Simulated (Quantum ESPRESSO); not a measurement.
# 1T-MgBr2, 1 layer: parallel layout and speed, part 2 of 3

Aim: which layout of ranks, pools and threads brings 1T-MgBr2, 1 layer to self-consistency fastest, and whether the result stays the same.

Quantum ESPRESSO 7.5; plane-wave DFT, PBE, SG15 norm-conserving pseudopotentials.

So far. Step 3 (Ground state: 4 ranks, 2 pools, 1 thread a rank): Counted from each run's own zero (the valence top), the vacuum level differs from the first run's by +0 meV.

**4. Ground state: 4 ranks, 1 pool, 1 thread a rank**

Contents of c2.in:

```
&control
  prefix = 'c2'
  outdir = './out'
  pseudo_dir = './pseudo'
  calculation = 'scf'
  tprnfor = .true.
/
&system
  ibrav = 0
  nat = 3
  ntyp = 2
  ecutwfc = 60
  ecutrho = 240
  occupations = 'smearing'
  smearing = 'fd'
  degauss = 0.004
  assume_isolated = 'esm'
  esm_bc = 'bc1'
/
&electrons
  conv_thr = 1e-07
  mixing_beta = 0.4
  electron_maxstep = 120
  mixing_mode = 'local-TF'
/
ATOMIC_SPECIES
  Br  79.9040  Br_ONCV_PBE-1.2.upf
  Mg  24.3050  Mg_ONCV_PBE-1.2.upf
CELL_PARAMETERS angstrom
  3.88000000000000 0.00000000000000 0.00000000000000
  -1.94000000000000 3.36017856668362 0.00000000000000
  0.00000000000000 0.00000000000000 19.47621236299851
ATOMIC_POSITIONS crystal
  Br  0.666666666667 0.333333333333 -0.063570172599
  Mg  0.000000000000 0.000000000000 0.000000000000
  Br  0.333333333333 0.666666666667 0.063570172599
K_POINTS automatic
  6 6 1 0 0 0
```

Started as:

```console
$ OMP_NUM_THREADS=1 mpirun -n 4 pw.x -nk 1 -in c2.in > c2.out
```

Output:

```text
[banner, memory and clock lines left out]
Program PWSCF v.7.5 starts
[...]
Message from routine setup:
[...]
number of electrons       =        24.00
     number of Kohn-Sham states=           16
     kinetic-energy cutoff     =      60.0000  Ry
     charge density cutoff     =     240.0000  Ry
[...]
number of k points=     7  Fermi-Dirac smearing, width (Ry)=  0.0040
[...]
Dense  grid:   107437 G-vectors     FFT dimensions: (  40,  40, 192)
[...]
negative rho (up, down):  2.714E-04 0.000E+00
     Starting wfcs are random
[...]
negative rho (up, down):  3.806E-05 0.000E+00
[...]
estimated scf accuracy    <       0.05273217 Ry
[...]
negative rho (up, down):  1.445E-04 0.000E+00
[...]
estimated scf accuracy    <       0.03460494 Ry
[...]
negative rho (up, down):  3.644E-05 0.000E+00
[...]
estimated scf accuracy    <       0.00254189 Ry
[...]
negative rho (up, down):  4.622E-05 0.000E+00
[...]
estimated scf accuracy    <       0.00317885 Ry
[...]
negative rho (up, down):  1.018E-03 0.000E+00
[...]
estimated scf accuracy    <       0.00111134 Ry
[...]
negative rho (up, down):  7.948E-04 0.000E+00
[...]
estimated scf accuracy    <       0.00171240 Ry
[...]
negative rho (up, down):  4.410E-04 0.000E+00
[...]
estimated scf accuracy    <       0.00137769 Ry
[...]
negative rho (up, down):  3.814E-04 0.000E+00
[...]
estimated scf accuracy    <       0.00069017 Ry
[...]
negative rho (up, down):  3.688E-04 0.000E+00
[...]
estimated scf accuracy    <       0.00051749 Ry
[...]
negative rho (up, down):  3.145E-04 0.000E+00
[...]
estimated scf accuracy    <       0.00008677 Ry
[...]
negative rho (up, down):  2.455E-04 0.000E+00
[...]
estimated scf accuracy    <       0.00000263 Ry
[...]
negative rho (up, down):  2.615E-04 0.000E+00
[...]
estimated scf accuracy    <       0.00002122 Ry
[...]
negative rho (up, down):  2.815E-04 0.000E+00
[...]
estimated scf accuracy    <       0.00007429 Ry
[...]
negative rho (up, down):  2.947E-04 0.000E+00
[...]
estimated scf accuracy    <       0.00006903 Ry
[...]
negative rho (up, down):  3.039E-04 0.000E+00
[...]
estimated scf accuracy    <       0.00008714 Ry
[...]
negative rho (up, down):  1.490E-04 0.000E+00
[...]
estimated scf accuracy    <       0.00005304 Ry
[...]
negative rho (up, down):  5.124E-05 0.000E+00
[...]
estimated scf accuracy    <       0.00002855 Ry
[...]
negative rho (up, down):  1.643E-04 0.000E+00
[...]
estimated scf accuracy    <       0.00037374 Ry
[...]
negative rho (up, down):  1.446E-04 0.000E+00
[...]
estimated scf accuracy    <       0.00003014 Ry
[...]
negative rho (up, down):  1.589E-04 0.000E+00
[...]
estimated scf accuracy    <       0.00000819 Ry
[...]
the Fermi energy is    -5.4804 ev
!    total energy              =    -162.89344269 Ry
     estimated scf accuracy    <       0.00000007 Ry
     smearing contrib. (-TS)   =      -0.00000000 Ry
     internal energy E=F+TS    =    -162.89344269 Ry
[...]
one-electron contribution =     286.52063178 Ry
     hartree contribution      =    -150.83310698 Ry
     xc contribution           =     -24.53963439 Ry
     ewald contribution        =    -274.04133309 Ry
     convergence has been achieved in  21 iterations
[...]
Total force =     0.105155     Total SCF correction =     0.000153
[...]
```

Elapsed: 33 s, on 4 MPI ranks of Arm Neoverse V2, shared host; peak memory 0.32 GiB; 2.2 min of CPU time.

This step gave:

```
Fermi energy                                                   : -5.480 eV
valence top, on the run's zero                                 : -7.185 eV
conduction bottom, on the run's zero                           : -2.218 eV
vacuum line at the lower end of the cell, over the valence top : 7.185 eV
vacuum line at the upper end of the cell, over the valence top : 7.185 eV
```

The program's own clock; routines nest. Time by routine:

| routine | wall time (s) | calls |
| --- | --- | --- |
| PWSCF | 32.57 | 1 |
| electrons | 32.21 | 1 |
| c_bands | 26.74 | 22 |
| cegterg | 26.32 | 163 |
| h_psi | 21.93 | 2346 |
| vloc_psi | 19.49 | 2346 |
| fftw | 19.15 | 36398 |
| mix_rho | 3.34 | 22 |
| ffts | 1.86 | 2482 |
| sum_band | 1.61 | 22 |
| calbec | 1.2 | 2374 |
| h_psi:calbec | 1.18 | 2346 |
| add_vuspsi | 1.18 | 2346 |
| v_of_rho | 0.53 | 22 |

Counted from each run's own zero (the valence top), the vacuum level differs from the first run's by -6 meV.

**5. SCF with pw.x: 2 ranks, 2 pools, 2 threads a rank**

c3.in is the input of step 4 with these lines changed:

```diff
@@ -1,3 +1,3 @@
 &control
-  prefix = 'c2'
+  prefix = 'c3'
   outdir = './out'
```

Started as:

```console
$ OMP_NUM_THREADS=2 mpirun -n 2 pw.x -nk 2 -in c3.in > c3.out
```

Output:

```text
[banner, memory and clock lines left out]
Program PWSCF v.7.5 starts
[...]
Message from routine setup:
[...]
number of electrons       =        24.00
     number of Kohn-Sham states=           16
     kinetic-energy cutoff     =      60.0000  Ry
     charge density cutoff     =     240.0000  Ry
[...]
number of k points=     7  Fermi-Dirac smearing, width (Ry)=  0.0040
[...]
Dense  grid:   107437 G-vectors     FFT dimensions: (  40,  40, 192)
[...]
negative rho (up, down):  2.714E-04 0.000E+00
     Starting wfcs are random
[...]
negative rho (up, down):  1.063E-05 0.000E+00
[...]
estimated scf accuracy    <       0.04945368 Ry
[...]
negative rho (up, down):  3.213E-05 0.000E+00
[...]
estimated scf accuracy    <       0.03350668 Ry
[...]
negative rho (up, down):  3.545E-06 0.000E+00
[...]
estimated scf accuracy    <       0.00328550 Ry
[...]
negative rho (up, down):  1.648E-06 0.000E+00
[...]
estimated scf accuracy    <       0.00237789 Ry
[...]
negative rho (up, down):  7.116E-04 0.000E+00
[...]
estimated scf accuracy    <       0.00074526 Ry
[...]
negative rho (up, down):  5.857E-04 0.000E+00
[...]
estimated scf accuracy    <       0.00046698 Ry
[...]
negative rho (up, down):  3.923E-04 0.000E+00
[...]
estimated scf accuracy    <       0.00036296 Ry
[...]
negative rho (up, down):  2.036E-04 0.000E+00
[...]
estimated scf accuracy    <       0.00020637 Ry
[...]
negative rho (up, down):  2.909E-04 0.000E+00
[...]
estimated scf accuracy    <       0.00002832 Ry
[...]
negative rho (up, down):  1.967E-04 0.000E+00
[...]
estimated scf accuracy    <       0.00004742 Ry
[...]
negative rho (up, down):  7.944E-05 0.000E+00
[...]
estimated scf accuracy    <       0.00004135 Ry
[...]
negative rho (up, down):  2.831E-05 0.000E+00
[...]
estimated scf accuracy    <       0.00003428 Ry
[...]
negative rho (up, down):  2.964E-05 0.000E+00
[...]
estimated scf accuracy    <       0.00002457 Ry
[...]
negative rho (up, down):  3.304E-05 0.000E+00
[...]
estimated scf accuracy    <       0.00003163 Ry
[...]
negative rho (up, down):  3.907E-05 0.000E+00
[...]
estimated scf accuracy    <       0.00002551 Ry
[...]
negative rho (up, down):  4.009E-05 0.000E+00
[...]
estimated scf accuracy    <       0.00012882 Ry
[...]
negative rho (up, down):  3.983E-05 0.000E+00
[...]
estimated scf accuracy    <       0.00012341 Ry
[...]
negative rho (up, down):  1.527E-04 0.000E+00
[...]
estimated scf accuracy    <       0.00008757 Ry
[...]
negative rho (up, down):  9.256E-05 0.000E+00
[...]
estimated scf accuracy    <       0.00002677 Ry
[...]
negative rho (up, down):  5.511E-05 0.000E+00
[...]
estimated scf accuracy    <       0.00001096 Ry
[...]
negative rho (up, down):  9.624E-06 0.000E+00
[...]
estimated scf accuracy    <       0.00000414 Ry
[...]
negative rho (up, down):  4.673E-06 0.000E+00
[...]
estimated scf accuracy    <       0.00000030 Ry
[...]
negative rho (up, down):  4.231E-06 0.000E+00
[...]
estimated scf accuracy    <       0.00000034 Ry
[...]
negative rho (up, down):  2.629E-06 0.000E+00
[...]
estimated scf accuracy    <       0.00000029 Ry
[...]
negative rho (up, down):  2.173E-06 0.000E+00
[...]
estimated scf accuracy    <       0.00000046 Ry
[...]
negative rho (up, down):  2.960E-06 0.000E+00
[...]
estimated scf accuracy    <       0.00000048 Ry
[...]
negative rho (up, down):  9.412E-07 0.000E+00
[...]
estimated scf accuracy    <       0.00000034 Ry
[...]
estimated scf accuracy    <       0.00000085 Ry
[...]
negative rho (up, down):  4.364E-08 0.000E+00
[...]
estimated scf accuracy    <       0.00000099 Ry
[...]
negative rho (up, down):  7.333E-07 0.000E+00
[...]
estimated scf accuracy    <       0.00000090 Ry
[...]
negative rho (up, down):  2.001E-05 0.000E+00
[...]
estimated scf accuracy    <       0.00000068 Ry
[...]
the Fermi energy is    -5.4855 ev
!    total energy              =    -162.89344314 Ry
     estimated scf accuracy    <       0.00000001 Ry
     smearing contrib. (-TS)   =      -0.00000000 Ry
     internal energy E=F+TS    =    -162.89344314 Ry
[...]
one-electron contribution =     286.51883688 Ry
     hartree contribution      =    -150.83134893 Ry
     xc contribution           =     -24.53959800 Ry
     ewald contribution        =    -274.04133309 Ry
     convergence has been achieved in  32 iterations
[...]
Total force =     0.104317     Total SCF correction =     0.000289
[...]
```

Wall time 3 min (2 MPI ranks); peak memory 0.31 GiB.

This step gave:

| Property | Result |
| --- | --- |
| Fermi energy | -5.486 eV |
| valence top, on the run's zero | -7.191 eV |
| conduction bottom, on the run's zero | -2.223 eV |
| gap by band count | 4.968 eV |
| vacuum line at the lower end of the cell, over the valence top | 7.191 eV |
| vacuum line at the upper end of the cell, over the valence top | 7.191 eV |

The program's own clock; routines nest. Time by routine:

| routine | wall time (s) | calls |
| --- | --- | --- |
| PWSCF | 179.7 | 1 |
| electrons | 178.2 | 1 |
| c_bands | 147.9 | 33 |
| fftw | 138.2 | 21442 |
| cegterg | 136.1 | 137 |
| h_psi | 132 | 1241 |
| vloc_psi | 129.1 | 1241 |
| sum_band | 14.75 | 33 |
| mix_rho | 12.94 | 33 |
| ffts | 7.28 | 3846 |
| v_of_rho | 2.25 | 33 |
| add_vuspsi | 1.43 | 1241 |
| calbec | 1.39 | 1257 |
| h_psi:calbec | 1.37 | 1241 |

Counted from each run's own zero (the valence top), the vacuum level differs from the first run's by -0 meV.

**6. SCF with pw.x: 2 ranks, 1 pool, 2 threads a rank**

c4.in is the input of step 5 with these lines changed:

```diff
@@ -1,3 +1,3 @@
 &control
-  prefix = 'c3'
+  prefix = 'c4'
   outdir = './out'
```

Started as:

```console
$ OMP_NUM_THREADS=2 mpirun -n 2 pw.x -nk 1 -in c4.in > c4.out
```

Output:

```text
[banner, memory and clock lines left out]
Program PWSCF v.7.5 starts
[...]
Message from routine setup:
[...]
number of electrons       =        24.00
     number of Kohn-Sham states=           16
     kinetic-energy cutoff     =      60.0000  Ry
     charge density cutoff     =     240.0000  Ry
[...]
number of k points=     7  Fermi-Dirac smearing, width (Ry)=  0.0040
[...]
Dense  grid:   107437 G-vectors     FFT dimensions: (  40,  40, 192)
[...]
negative rho (up, down):  2.714E-04 0.000E+00
     Starting wfcs are random
[...]
negative rho (up, down):  3.144E-05 0.000E+00
[...]
estimated scf accuracy    <       0.05023586 Ry
[...]
negative rho (up, down):  3.585E-04 0.000E+00
[...]
estimated scf accuracy    <       0.03362586 Ry
[...]
negative rho (up, down):  1.274E-04 0.000E+00
[...]
estimated scf accuracy    <       0.00215873 Ry
[...]
negative rho (up, down):  5.541E-05 0.000E+00
[...]
estimated scf accuracy    <       0.00271137 Ry
[...]
negative rho (up, down):  4.287E-04 0.000E+00
[...]
estimated scf accuracy    <       0.00093515 Ry
[...]
negative rho (up, down):  3.739E-04 0.000E+00
[...]
estimated scf accuracy    <       0.00023473 Ry
[...]
negative rho (up, down):  1.543E-04 0.000E+00
[...]
estimated scf accuracy    <       0.00025357 Ry
[...]
negative rho (up, down):  2.164E-04 0.000E+00
[...]
estimated scf accuracy    <       0.00009700 Ry
[...]
negative rho (up, down):  1.813E-04 0.000E+00
[...]
estimated scf accuracy    <       0.00000470 Ry
[...]
negative rho (up, down):  1.504E-04 0.000E+00
[...]
estimated scf accuracy    <       0.00000431 Ry
[...]
negative rho (up, down):  1.114E-04 0.000E+00
[...]
estimated scf accuracy    <       0.00000385 Ry
[...]
negative rho (up, down):  4.941E-05 0.000E+00
[...]
estimated scf accuracy    <       0.00000020 Ry
[...]
negative rho (up, down):  1.171E-05 0.000E+00
[...]
estimated scf accuracy    <       0.00000024 Ry
[...]
the Fermi energy is    -5.4838 ev
!    total energy              =    -162.89344310 Ry
     estimated scf accuracy    <       0.00000009 Ry
     smearing contrib. (-TS)   =      -0.00000000 Ry
     internal energy E=F+TS    =    -162.89344310 Ry
[...]
one-electron contribution =     286.51373373 Ry
     hartree contribution      =    -150.82640770 Ry
     xc contribution           =     -24.53943604 Ry
     ewald contribution        =    -274.04133309 Ry
     convergence has been achieved in  14 iterations
[...]
Total force =     0.103770     Total SCF correction =     0.000620
[...]
```

Wall time 32 s (2 MPI ranks); peak memory 0.24 GiB.

This step gave:

```
Fermi energy                         : -5.484 eV
conduction bottom, on the run's zero : -2.224 eV
```

The program's own clock; routines nest. Time by routine:

| routine | wall time (s) | calls |
| --- | --- | --- |
| PWSCF | 31.68 | 1 |
| electrons | 31.09 | 1 |
| c_bands | 26.17 | 15 |
| cegterg | 25.62 | 113 |
| h_psi | 21.76 | 1768 |
| vloc_psi | 19.66 | 1768 |
| fftw | 17.81 | 27258 |
| mix_rho | 2.85 | 15 |
| ffts | 1.63 | 1614 |
| sum_band | 1.52 | 15 |
| calbec | 1.03 | 1796 |
| h_psi:calbec | 1.01 | 1768 |
| add_vuspsi | 1.01 | 1768 |
| v_of_rho | 0.59 | 15 |

Counted from each run's own zero (the valence top), the vacuum level differs from the first run's by +0 meV.

**7. Self-consistent run: 1 rank, 1 pool, 4 threads a rank**

c5.in is the input of step 6 with these lines changed:

```diff
@@ -1,3 +1,3 @@
 &control
-  prefix = 'c4'
+  prefix = 'c5'
   outdir = './out'
```

Started as:

```console
$ OMP_NUM_THREADS=4 pw.x -nk 1 -in c5.in > c5.out
```

Output:

```text
[banner, memory and clock lines left out]
Program PWSCF v.7.5 starts
[...]
Message from routine setup:
[...]
number of electrons       =        24.00
     number of Kohn-Sham states=           16
     kinetic-energy cutoff     =      60.0000  Ry
     charge density cutoff     =     240.0000  Ry
[...]
number of k points=     7  Fermi-Dirac smearing, width (Ry)=  0.0040
[...]
Dense  grid:   107437 G-vectors     FFT dimensions: (  40,  40, 192)
[...]
negative rho (up, down):  2.714E-04 0.000E+00
     Starting wfcs are random
[...]
negative rho (up, down):  4.882E-05 0.000E+00
[...]
estimated scf accuracy    <       0.05060519 Ry
[...]
negative rho (up, down):  2.370E-04 0.000E+00
[...]
estimated scf accuracy    <       0.03300280 Ry
[...]
negative rho (up, down):  8.604E-05 0.000E+00
[...]
estimated scf accuracy    <       0.00264360 Ry
[...]
negative rho (up, down):  2.700E-05 0.000E+00
[...]
estimated scf accuracy    <       0.00251599 Ry
[...]
negative rho (up, down):  4.188E-05 0.000E+00
[...]
estimated scf accuracy    <       0.00097285 Ry
[...]
negative rho (up, down):  3.807E-05 0.000E+00
[...]
estimated scf accuracy    <       0.00009869 Ry
[...]
negative rho (up, down):  4.099E-06 0.000E+00
[...]
estimated scf accuracy    <       0.00018776 Ry
[...]
negative rho (up, down):  1.026E-07 0.000E+00
[...]
estimated scf accuracy    <       0.00009700 Ry
[...]
estimated scf accuracy    <       0.00000115 Ry
[...]
estimated scf accuracy    <       0.00000662 Ry
[...]
negative rho (up, down):  3.267E-07 0.000E+00
[...]
estimated scf accuracy    <       0.00000948 Ry
[...]
negative rho (up, down):  1.700E-06 0.000E+00
[...]
estimated scf accuracy    <       0.00000025 Ry
[...]
negative rho (up, down):  7.875E-07 0.000E+00
[...]
estimated scf accuracy    <       0.00000285 Ry
[...]
negative rho (up, down):  2.343E-05 0.000E+00
[...]
estimated scf accuracy    <       0.00000081 Ry
[...]
estimated scf accuracy    <       0.00000059 Ry
[...]
the Fermi energy is    -5.4827 ev
!    total energy              =    -162.89344317 Ry
     estimated scf accuracy    <       0.00000001 Ry
     smearing contrib. (-TS)   =      -0.00000000 Ry
     internal energy E=F+TS    =    -162.89344317 Ry
[...]
one-electron contribution =     286.51638842 Ry
     hartree contribution      =    -150.82907435 Ry
     xc contribution           =     -24.53942415 Ry
     ewald contribution        =    -274.04133309 Ry
     convergence has been achieved in  16 iterations
[...]
Total force =     0.103849     Total SCF correction =     0.000051
[...]
```

It took 5.8 min on 1 MPI rank; peak memory 0.2 GiB.

Numbers from this step:

| Property | Result |
| --- | --- |
| Fermi energy | -5.483 eV |
| valence top, on the run's zero | -7.194 eV |
| conduction bottom, on the run's zero | -2.226 eV |
| vacuum line at the lower end of the cell, over the valence top | 7.194 eV |
| vacuum line at the upper end of the cell, over the valence top | 7.194 eV |

The program's own clock; routines nest. Time by routine:

| routine | wall time (s) | calls |
| --- | --- | --- |
| PWSCF | 346.4 | 1 |
| electrons | 343.1 | 1 |
| fftw | 323.3 | 30126 |
| c_bands | 316.9 | 17 |
| cegterg | 315.7 | 126 |
| h_psi | 312.9 | 1942 |
| vloc_psi | 310.1 | 1942 |
| sum_band | 21.16 | 17 |
| mix_rho | 3.99 | 17 |
| init_run | 2.88 | 1 |
| wfcinit | 2.58 | 1 |
| ffts | 1.99 | 1862 |
| calbec | 1.44 | 1970 |
| h_psi:calbec | 1.41 | 1942 |

Counted from each run's own zero (the valence top), the vacuum level differs from the first run's by +3 meV.

[end of part 2 of 3]

[Logs are printed without paths, hosts, clocks, repeated set-up lines and the standing remarks that a program may print on its own settings, such as how far it seeks lower states.]

[Hosts, paths, dates, database ids (printed as entryN), source tags and the programs' standing remarks are cut or masked in the printed files.]

[Maps of the electrostatic potential energy from the unnamed code leave out the sawtooth potential of an applied field or a dipole correction, so their vacuum need not be flat; planar profiles and work functions include it.]
